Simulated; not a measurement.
# Mo(100) / 4 layers W(100) / Mo(100): conductance against the plane-wave cutoff

Aim: how far does the plane-wave cutoff move the conductance of Mo(100) / 4 layers W(100) / Mo(100), and what does each rung cost?

Method: plane-wave DFT, PBE, PAW files; ballistic transport by layer matching (Landauer), zero bias.

## 1. The starting structure

The cell holds 14 atoms: 10 Mo and 4 W. Its edges and angles: a = 3.147 Å, b = 3.147 Å, c = 22.136 Å, α = 90.0°, β = 90.0°, γ = 90.0°. It derives from Mo and W. Regions: lead, 10 atoms (10 Mo); films, 4 atoms (4 W). The structure is stacked along c, and the current runs across the ab planes.

## 2. Rung 1

This rung of a ladder sets the plane-wave cutoff to 150 eV, coarser than advised. Energies from -0.27 to 0.27 eV in steps of 0.036 eV cover the slope of the Fermi function at 300 K, so the program can form a conductance.

Contents of input.yaml:

```yaml
crystal:
  lattice:
    - [3.147, 0.0, 0.0]
    - [0.0, 3.147, 0.0]
    - [0.0, 0.0, 22.136405219]
  atoms:
    - { symbol: Mo, position: [0.0, 0.0, 0.035541001] }
    - { symbol: Mo, position: [0.5, 0.5, 0.106623003] }
    - { symbol: Mo, position: [0.0, 0.0, 0.177705005] }
    - { symbol: Mo, position: [0.5, 0.5, 0.248787007] }
    - { symbol: Mo, position: [0.0, 0.0, 0.319869009] }
    - { symbol: W, position: [0.5, 0.5, 0.3915575075] }
    - { symbol: W, position: [0.0, 0.0, 0.4638525025] }
    - { symbol: W, position: [0.5, 0.5, 0.5361474975] }
    - { symbol: W, position: [0.0, 0.0, 0.6084424925] }
    - { symbol: Mo, position: [0.5, 0.5, 0.680130991] }
    - { symbol: Mo, position: [0.0, 0.0, 0.751212993] }
    - { symbol: Mo, position: [0.5, 0.5, 0.822294995] }
    - { symbol: Mo, position: [0.0, 0.0, 0.893376997] }
    - { symbol: Mo, position: [0.5, 0.5, 0.964458999] }
kpoints:
  mp_grid: { grid: [10, 10, 2] }
hamiltonian:
  xc: pbe
scf:
  occupations: { method: fermi_dirac, width: 0.1 }
output:
  transmission:
    leads: [[0, 1]]
    kmesh: [16, 16]
    e_range: [-0.27, 0.27]
    de: 0.036
basis:
  ecutwfc: 150
```

Command:

```
dft run input.yaml --threads 4 --pin off --max-ram 8192MiB --backend cpu --events-out ev --progress --plain --runs-dir out
```

Numbers of over 12 decimals in the logs are rounded to 6 here.

Log:

```text
Warning: basis.ecutwfc = 150 eV is below the records' recommended 420 eV, and the density's cutoff is lower with it unless basis.ecutrho_ratio is high enough to keep the records' density cutoff: compare with a run at a higher cutoff
Warning: basis.ecutrho_ratio 4 (ecutrho = 600 eV, dense FFT grid 15×15×90): the grid does not resolve the core-correction charge of W (measure 0.71 e/Å^2.5), Mo (0.20); warned from 0.08. The energy and each atom's force then go with where the atoms sit on the grid: [figures from the program's tests cut] If this deck is also warned that a cutoff or its ratio is below what is recommended, mend that before anything belo [...]
Engine: dft, x86_64-unknown-linux-gnu
Pseudopotentials: kind: paw
Pseudopotential: Mo, paw, valence charge 14, recommended cutoff 420 eV (normal), Mo.paw
Pseudopotential: W, paw, valence charge 14, recommended cutoff 420 eV (normal), W.paw
Functional definition: PBE
  parameter kappa = 0.804
  parameter beta = 0.066725
  exchange = pbe_x(kappa = kappa, mu = beta*pi^2/3)
  correlation = pbe_c(beta = beta)
Crystal: 14 atoms, lattice volume = 219.230 Å³
Basis set: ecut = 150 eV, 881 PW (Γ)
Bands: 118, of which v1, the nominal top of the filled ones, is band 98 counted from 1 (97 counted from 0)
Symmetry: 16 space group operations
Space group: P4/nmm (ITA 129), of the structure as read, at distance tolerance 6.0e-5 Å
k-points: 42 of 200
Non-local potential: Mo, projectors of the file, l = 0: 3, l = 1: 2, l = 2: 2, l = 3: 1
Non-local potential: W, projectors of the file, l = 0: 3, l = 1: 2, l = 2: 2, l = 3: 1
PAW form: soft (Blöchl's): semilocal exchange-correlation on the pseudo side does not see the compensation charge
PAW one-centre angular grid: Mo, 590 points (default); XC on 64 Gauss nodes
PAW one-centre angular grid: W, 590 points (default); XC on 64 Gauss nodes
Initial density: superposition of atomic densities (neutral atoms: chi_scale 0, normalization atom), corrected by the library's trained network
Initial wavefunctions: pseudopotential atomic-orbital guess
Functional: x = pbe(κ = 0.804, μ = 0.219515), c = pbe(β = 0.066725)
SCF iter   1: F=—  HF=-90870.858705 eV  |F-HF|=—  |Δ(HF+E_count)|=         —  Δρ=2.09e-1  dr2=6.30e1  ethr=1.77e-3  ⟨swp⟩=4.0  Hψ=17493  notcnv=0
preconditioner: auto → Kerker (q_TF=auto, 2.678 Å⁻¹)  [metal: Δε(μ)=0.006 eV  Ē_g=5.189 eV  σ=0.100 eV  W_gap=0.01  n_scr=70 (ndim 8)  ℏωp=23.0 eV  f_vac=0.000  D(μ)=6.55/eV (n_scr^D=52)]
SCF iter   2: F=—  HF=-90848.841129 eV  |F-HF|=—  |Δ(HF+E_count)|=    2.20e1  Δρ=1.19e-1  dr2=2.06e1  ethr=1.77e-3  ⟨swp⟩=2.0  Hψ=10669  notcnv=0
SCF iter   3: F=—  HF=-90839.015145 eV  |F-HF|=—  |Δ(HF+E_count)|=    9.83e0  Δρ=7.30e-3  dr2=6.18e-2  ethr=1.77e-3  ⟨swp⟩=2.9  Hψ=10084  notcnv=0
SCF iter   4: F=—  HF=-90839.037272 eV  |F-HF|=—  |Δ(HF+E_count)|=   2.21e-2  Δρ=1.75e-3  dr2=6.07e-3  ethr=3.15e-5  ⟨swp⟩=2.0  Hψ=7328  notcnv=0
SCF iter   5: F=—  HF=-90839.036331 eV  |F-HF|=—  |Δ(HF+E_count)|=   9.41e-4  Δρ=2.73e-4  dr2=9.28e-4  ethr=3.10e-6  ⟨swp⟩=1.7  Hψ=5827  notcnv=0
SCF iter   6: F=—  HF=-90839.036306 eV  |F-HF|=—  |Δ(HF+E_count)|=   2.45e-5  Δρ=3.83e-5  dr2=1.26e-4  ethr=4.74e-7  ⟨swp⟩=1.0  Hψ=5093  notcnv=0
SCF iter   7: F=—  HF=-90839.036312 eV  |F-HF|=—  |Δ(HF+E_count)|=   6.05e-6  Δρ=1.01e-5  dr2=6.56e-7  ethr=6.42e-8  ⟨swp⟩=1.0  Hψ=4956  notcnv=0
SCF iter   8: F=—  HF=-90839.036305 eV  |F-HF|=—  |Δ(HF+E_count)|=   7.14e-6  Δρ=1.64e-6  dr2=2.51e-8  ethr=5.10e-11  ⟨swp⟩=4.1  Hψ=11258  notcnv=0
SCF iter   9: F=-90839.036305 eV  HF=-90839.036305 eV  |F-HF|=1.12e-9  |Δ(HF+E_count)|=  1.89e-10  Δρ=2.76e-7  dr2=1.18e-9  ethr=1.28e-11  ⟨swp⟩=1.0  Hψ=10395  notcnv=0
SCF 1 converged in 9 iterations: F = -90839.036305 eV  dr2 = 1.18e-9
  greatest PAW one-centre occupation: 1.177 electrons in one spin orbital (limit 2), on the Mo atom at site 13 (counted from 0), in its partial waves of l = 1
transmission: 162 of 1620 steps passed
transmission: 324 of 1620 steps passed
[...]
transmission: 1620 of 1620 steps passed
SCF converged after 9 iterations
Free energy (F): -90839.036305 eV
Harris-Foulkes:  -90839.036305 eV  (|F-HF|=1.12e-9)
Internal energy: -90838.760976 eV  (E = F + TS)
E sigma→0 (E₀):  -90838.898641 eV
Entropy (-TS):   -0.275329 eV (-19.666 meV/atom)
Fermi energy:    22.288480 eV
--- Per-component energies (eV) ---
  E_band       = -1047.824114
  E_kinetic    = 6152.653310
  E_local      = -9382.339007  (includes V_loc(G=0)·N_el)
  E_nonlocal   = 1152.645333
  E_hartree    = 2996.344699
  E_xc         = -2886.657780
  E_vxc        = -3238.421872  (∫ρ·V_xc dr)
  E_paw        = -66069.310863  (= ΣΔE_a)
  E_vpaw       = -1725.057090  (= ΣTr[D̂ρ^β])
  E_aug_tail   = 0.006523  (compensation charges beyond the density's cutoff)
  E_ewald      = -22802.103190
  E_smearing   = -0.275329  (= −TS)
  E_closure    = 0.000000  (closes the sum)
  Σ components = -90839.036305   (vs F -90839.036305, Δ=0.00e0)
--- Band table (eV; the first three rows and the last of 42) ---
  k-point 0: bands = [... 94 lower, 21.2516, 21.3527, 21.9688, 21.9722, 22.4518, 22.4563, 22.5966, 22.5966, ... 16 higher]
  k-point 1: bands = [... 94 lower, 21.5557, 21.6151, 22.1367, 22.1367, 22.1464, 22.1464, 22.4374, 22.4781, ... 16 higher]
  k-point 2: bands = [... 94 lower, 21.7166, 21.7181, 21.9458, 21.9669, 22.3147, 22.3174, 22.4643, 22.4853, ... 16 higher]
  k-point 41: bands = [... 94 lower, 23.3761, 23.3761, 23.6585, 23.6585, 23.8254, 23.8254, 23.9712, 23.9712, ... 16 higher]
--- Transmission ---
  basis      : 29 plane waves across, 36 finite elements along
  points     : 45, standing for a mesh of 16 x 16
  filling    : by the input's occupations and mesh, since the crystals that have channels conduct as metals do. If one of these is a semiconductor, that mesh has misplaced its level
  energies   : 16 from -0.270000 to 0.270000 eV about the Fermi level, 0.036000 eV apart; the leads are filled to 0.000000 eV, and channels, transmission and decay are at 0.018000 eV
  crystal 0  : Mo1, at the sites [0, 1], period 1.5735 Å, over 15.74 Å; its Hamiltonian steps by up to 1.9 meV
    offset         : up to 0.0000 Å between an atom of the period and one for which it stands
    filled         : the energies don't show the level at which it is neutral, so that its conductances can be far off (widen output.transmission.e_range or lay more layers, and without a second SCF fill by fermi_dirac at their temperature on more k-points)
    channels       : 2.890625e0 a spin
    conductance    : 2.2659e15 S/m² at 300 K; may be off by some 0.0 % by where its bands' edges are placed, 7.1 % from the k-mesh
  junction   : crystal 0 to crystal 0, 0.70 to 21.26 Å
    transmission   : 1.734013e0 a spin
    conductance    : 1.3614e15 S/m² at 300 K (1.4077e15 on every other point, 1.3625e15 on every other energy)
    error estimate : 0.1 % from the energy spacing and 0.0 % from band edges of the leads and from resonances (wavevectors taken as independent; lower de), 8.0 % from the k-mesh, 0.6 % from the steps of its leads' Hamiltonians or their offsets (lay more layers)
    resistance     : 2.9322e-4 Ω µm² beyond half of each lead's own
```

The job ended after 20 s (4 threads of AMD EPYC 7R43, shared host; peak memory 0.64 GiB; 58 s of CPU time).

In the SCF lines HF is the Harris–Foulkes energy and dr2 the Hartree energy of the density residual, in eV; the loop may stop once dr2 is under the threshold and the program's other checks hold. Hψ counts applications of the Hamiltonian.

The run finished; it serves as a test, and its numbers are not taken as the result.

## 3. Rung 2

This rung of a ladder sets the plane-wave cutoff to 200 eV, coarser than advised.

input.yaml: that of step 2 with these lines changed.

```diff
@@ -33,2 +33,2 @@
 basis:
-  ecutwfc: 150
+  ecutwfc: 200
```

Log:

```text
[...]
Crystal: 14 atoms, lattice volume = 219.230 Å³
Basis set: ecut = 200 eV, 1415 PW (Γ)
Bands: 118, of which v1, the nominal top of the filled ones, is band 98 counted from 1 (97 counted from 0)
Symmetry: 16 space group operations
[...]
k-points: 42 of 200
[...]
SCF iter   1: F=—  HF=-91050.007029 eV  |F-HF|=—  |Δ(HF+E_count)|=         —  Δρ=7.19e-2  dr2=5.84e0  ethr=1.77e-3  ⟨swp⟩=4.0  Hψ=17609  notcnv=0
[...]
SCF iter   8: F=-91047.482082 eV  HF=-91047.482082 eV  |F-HF|=1.31e-10  |Δ(HF+E_count)|=   4.05e-9  Δρ=5.16e-7  dr2=4.42e-10  ethr=5.10e-11  ⟨swp⟩=3.0  Hψ=6767  notcnv=0
the search or the solves at the SCF's close seem to have found levels that the self-consistency loop had missed (the run counts 1). By its estimate they hold 2.09e-11 electrons. The energies and the density leave them out; if the run goes on with those levels, later outputs use occupations computed again with them
SCF 1 converged in 8 iterations: F = -91047.482082 eV  dr2 = 4.42e-10
[...]
transmission: 176 of 1755 steps passed
transmission: 351 of 1755 steps passed
[...]
transmission: 1755 of 1755 steps passed
SCF converged after 8 iterations
Free energy (F): -91047.482082 eV
[...]
Internal energy: -91047.201637 eV  (E = F + TS)
E sigma→0 (E₀):  -91047.341860 eV
Entropy (-TS):   -0.280446 eV (-20.032 meV/atom)
Fermi energy:    21.730137 eV
[...]
--- Band table (eV; the first three rows and the last of 42) ---
  k-point 0: bands = [... 94 lower, 20.8870, 20.9810, 21.3021, 21.3191, 21.5289, 21.5323, 21.6132, 21.6132, ... 16 higher]
  k-point 1: bands = [... 94 lower, 21.0607, 21.1078, 21.1078, 21.1259, 21.1259, 21.1292, 21.9271, 21.9704, ... 16 higher]
  k-point 2: bands = [... 94 lower, 21.1065, 21.1522, 21.2878, 21.3100, 21.7104, 21.7385, 21.8294, 21.8333, ... 16 higher]
  k-point 41: bands = [... 94 lower, 22.8663, 22.8663, 23.2126, 23.2126, 23.4436, 23.4436, 23.5039, 23.5039, ... 16 higher]
--- Transmission ---
  basis      : 45 plane waves across, 39 finite elements along
  points     : 45, standing for a mesh of 16 x 16
[...]
channels       : 2.132812e0 a spin
[...]
slowest decay  : 0.0036 /Å at (0.3125, 0.1875)
  junction   : crystal 0 to crystal 0, 0.70 to 21.26 Å
    transmission   : 1.616619e0 a spin
[...]
resistance     : 1.8907e-4 Ω µm² beyond half of each lead's own
```

Elapsed: 18 s, on 4 threads; peak memory 0.73 GiB; 58 s of CPU time.

The run finished; it serves as a test, and its numbers are not taken as the result.

## 4. Rung 3

This rung of a ladder sets the plane-wave cutoff to 250 eV, coarser than advised.

input.yaml: that of step 3 with these lines changed.

```diff
@@ -33,2 +33,2 @@
 basis:
-  ecutwfc: 200
+  ecutwfc: 250
```

Log:

```text
[...]
Crystal: 14 atoms, lattice volume = 219.230 Å³
Basis set: ecut = 250 eV, 1913 PW (Γ)
Bands: 118, of which v1, the nominal top of the filled ones, is band 98 counted from 1 (97 counted from 0)
Symmetry: 16 space group operations
[...]
k-points: 42 of 200
[...]
SCF iter   1: F=—  HF=-91092.552100 eV  |F-HF|=—  |Δ(HF+E_count)|=         —  Δρ=1.84e-2  dr2=3.21e-1  ethr=1.77e-3  ⟨swp⟩=4.0  Hψ=17771  notcnv=0
[...]
SCF iter   7: F=-91092.458325 eV  HF=-91092.458325 eV  |F-HF|=1.35e-8  |Δ(HF+E_count)|=   2.17e-9  Δρ=1.46e-6  dr2=1.55e-8  ethr=5.10e-11  ⟨swp⟩=2.9  Hψ=10021  notcnv=0
[...]
SCF 1 converged in 7 iterations: F = -91092.458325 eV  dr2 = 1.55e-8
[...]
transmission: 189 of 1890 steps passed
transmission: 378 of 1890 steps passed
[...]
transmission: 1890 of 1890 steps passed
SCF converged after 7 iterations
Free energy (F): -91092.458325 eV
[...]
Internal energy: -91092.186958 eV  (E = F + TS)
E sigma→0 (E₀):  -91092.322642 eV
Entropy (-TS):   -0.271367 eV (-19.383 meV/atom)
Fermi energy:    21.633384 eV
[...]
--- Band table (eV; the first three rows and the last of 42) ---
  k-point 0: bands = [... 94 lower, 20.7130, 20.7130, 21.1090, 21.1266, 21.3266, 21.3443, 21.5694, 21.5694, ... 16 higher]
  k-point 1: bands = [... 94 lower, 20.7285, 20.8201, 21.0313, 21.0313, 21.0470, 21.0470, 21.5222, 21.5711, ... 16 higher]
  k-point 2: bands = [... 94 lower, 20.8976, 20.9303, 21.2278, 21.2505, 21.6328, 21.6638, 21.6964, 21.7005, ... 16 higher]
  k-point 41: bands = [... 94 lower, 22.6074, 22.6074, 22.9635, 22.9635, 23.3599, 23.3599, 23.4556, 23.4556, ... 16 higher]
--- Transmission ---
  basis      : 49 plane waves across, 42 finite elements along
  points     : 45, standing for a mesh of 16 x 16
[...]
filled         : 56.3 meV over the level at which it is neutral
    channels       : 1.710938e0 a spin
[...]
slowest decay  : 0.0563 /Å at (0.3125, 0.1250)
  junction   : crystal 0 to crystal 0, 0.70 to 21.26 Å
    transmission   : 1.316484e0 a spin
[...]
resistance     : 2.2798e-4 Ω µm² beyond half of each lead's own
```

Wall time 22 s (4 threads); peak memory 0.84 GiB.

The run finished; it serves as a test, and its numbers are not taken as the result.

## 5. Rung 4

This rung of a ladder sets the plane-wave cutoff to 300 eV, coarser than advised.

input.yaml: that of step 4 with these lines changed.

```diff
@@ -33,2 +33,2 @@
 basis:
-  ecutwfc: 250
+  ecutwfc: 300
```

Log:

```text
[...]
Crystal: 14 atoms, lattice volume = 219.230 Å³
Basis set: ecut = 300 eV, 2595 PW (Γ)
Bands: 118, of which v1, the nominal top of the filled ones, is band 98 counted from 1 (97 counted from 0)
Symmetry: 16 space group operations
[...]
k-points: 42 of 200
[...]
SCF iter   1: F=—  HF=-91098.911184 eV  |F-HF|=—  |Δ(HF+E_count)|=         —  Δρ=3.98e-3  dr2=7.79e-2  ethr=1.77e-3  ⟨swp⟩=4.1  Hψ=17903  notcnv=0
[...]
SCF iter   7: F=-91098.907675 eV  HF=-91098.907675 eV  |F-HF|=1.32e-8  |Δ(HF+E_count)|=   2.15e-8  Δρ=1.39e-6  dr2=1.45e-8  ethr=5.10e-11  ⟨swp⟩=2.7  Hψ=9612  notcnv=0
SCF 1 converged in 7 iterations: F = -91098.907675 eV  dr2 = 1.45e-8
[...]
transmission: 195 of 1935 steps passed
transmission: 387 of 1935 steps passed
[...]
transmission: 1935 of 1935 steps passed
SCF converged after 7 iterations
Free energy (F): -91098.907675 eV
[...]
Internal energy: -91098.634253 eV  (E = F + TS)
E sigma→0 (E₀):  -91098.770964 eV
Entropy (-TS):   -0.273422 eV (-19.530 meV/atom)
Fermi energy:    21.605169 eV
[...]
--- Band table (eV; the first three rows and the last of 42) ---
  k-point 0: bands = [... 94 lower, 20.6869, 20.6869, 21.1165, 21.1332, 21.3034, 21.3210, 21.5078, 21.5078, ... 16 higher]
  k-point 1: bands = [... 94 lower, 20.7365, 20.8252, 21.0225, 21.0225, 21.0385, 21.0385, 21.5313, 21.5790, ... 16 higher]
  k-point 2: bands = [... 94 lower, 20.8918, 20.9319, 21.2176, 21.2395, 21.6081, 21.6384, 21.7066, 21.7104, ... 16 higher]
  k-point 41: bands = [... 94 lower, 22.5498, 22.5498, 22.9070, 22.9070, 23.3289, 23.3289, 23.4358, 23.4358, ... 16 higher]
--- Transmission ---
  basis      : 61 plane waves across, 43 finite elements along
  points     : 45, standing for a mesh of 16 x 16
[...]
filled         : 2.6 meV over the level at which it is neutral
    channels       : 1.695312e0 a spin
[...]
slowest decay  : 0.0441 /Å at (0.3750, 0.3750)
  junction   : crystal 0 to crystal 0, 0.70 to 21.26 Å
    transmission   : 1.287956e0 a spin
[...]
resistance     : 2.2600e-4 Ω µm² beyond half of each lead's own
```

Run time: 28 s. Hardware: 4 threads; peak memory 0.96 GiB.

The run finished; it serves as a test, and its numbers are not taken as the result.

## 6. Rung 5

This rung of a ladder sets the plane-wave cutoff to 360 eV, coarser than advised.

input.yaml: that of step 5 with these lines changed.

```diff
@@ -33,2 +33,2 @@
 basis:
-  ecutwfc: 300
+  ecutwfc: 360
```

Log:

```text
[...]
Crystal: 14 atoms, lattice volume = 219.230 Å³
Basis set: ecut = 360 eV, 3369 PW (Γ)
Bands: 118, of which v1, the nominal top of the filled ones, is band 98 counted from 1 (97 counted from 0)
Symmetry: 16 space group operations
[...]
k-points: 42 of 200
[...]
SCF iter   1: F=—  HF=-91099.569729 eV  |F-HF|=—  |Δ(HF+E_count)|=         —  Δρ=2.88e-3  dr2=7.73e-2  ethr=1.77e-3  ⟨swp⟩=4.1  Hψ=18004  notcnv=0
[...]
SCF iter   7: F=-91099.567039 eV  HF=-91099.567039 eV  |F-HF|=1.56e-8  |Δ(HF+E_count)|=   1.49e-8  Δρ=1.10e-6  dr2=1.64e-8  ethr=5.10e-11  ⟨swp⟩=2.7  Hψ=9685  notcnv=0
SCF 1 converged in 7 iterations: F = -91099.567039 eV  dr2 = 1.64e-8
[...]
transmission: 199 of 1980 steps passed
transmission: 396 of 1980 steps passed
[...]
transmission: 1980 of 1980 steps passed
SCF converged after 7 iterations
Free energy (F): -91099.567039 eV
[...]
Internal energy: -91099.293884 eV  (E = F + TS)
E sigma→0 (E₀):  -91099.430462 eV
Entropy (-TS):   -0.273155 eV (-19.511 meV/atom)
Fermi energy:    21.602887 eV
[...]
--- Band table (eV; the first three rows and the last of 42) ---
  k-point 0: bands = [... 94 lower, 20.6860, 20.6860, 21.1105, 21.1275, 21.3035, 21.3210, 21.5087, 21.5087, ... 16 higher]
  k-point 1: bands = [... 94 lower, 20.7311, 20.8207, 21.0220, 21.0220, 21.0379, 21.0379, 21.5240, 21.5723, ... 16 higher]
  k-point 2: bands = [... 94 lower, 20.8909, 20.9308, 21.2158, 21.2379, 21.6071, 21.6374, 21.7048, 21.7086, ... 16 higher]
  k-point 41: bands = [... 94 lower, 22.5423, 22.5423, 22.8988, 22.8988, 23.3295, 23.3295, 23.4345, 23.4345, ... 16 higher]
--- Transmission ---
  basis      : 69 plane waves across, 44 finite elements along
  points     : 45, standing for a mesh of 16 x 16
[...]
filled         : 3.8 meV under the level at which it is neutral
    channels       : 1.695312e0 a spin
[...]
slowest decay  : 0.0416 /Å at (0.3750, 0.3750)
  junction   : crystal 0 to crystal 0, 0.70 to 21.26 Å
    transmission   : 1.283046e0 a spin
[...]
resistance     : 2.3311e-4 Ω µm² beyond half of each lead's own
```

The job ended after 35 s (4 threads; peak memory 1.1 GiB).

The run finished; it serves as a test, and its numbers are not taken as the result.

[end of part 1 of 2]

[Logs are printed without paths, hosts, clocks, repeated set-up lines and the standing remarks that a program may print on its own settings, such as how far it seeks lower states.]

[Hosts, paths, dates, database ids (printed as entryN), source tags and the programs' standing remarks are cut or masked in the printed files.]
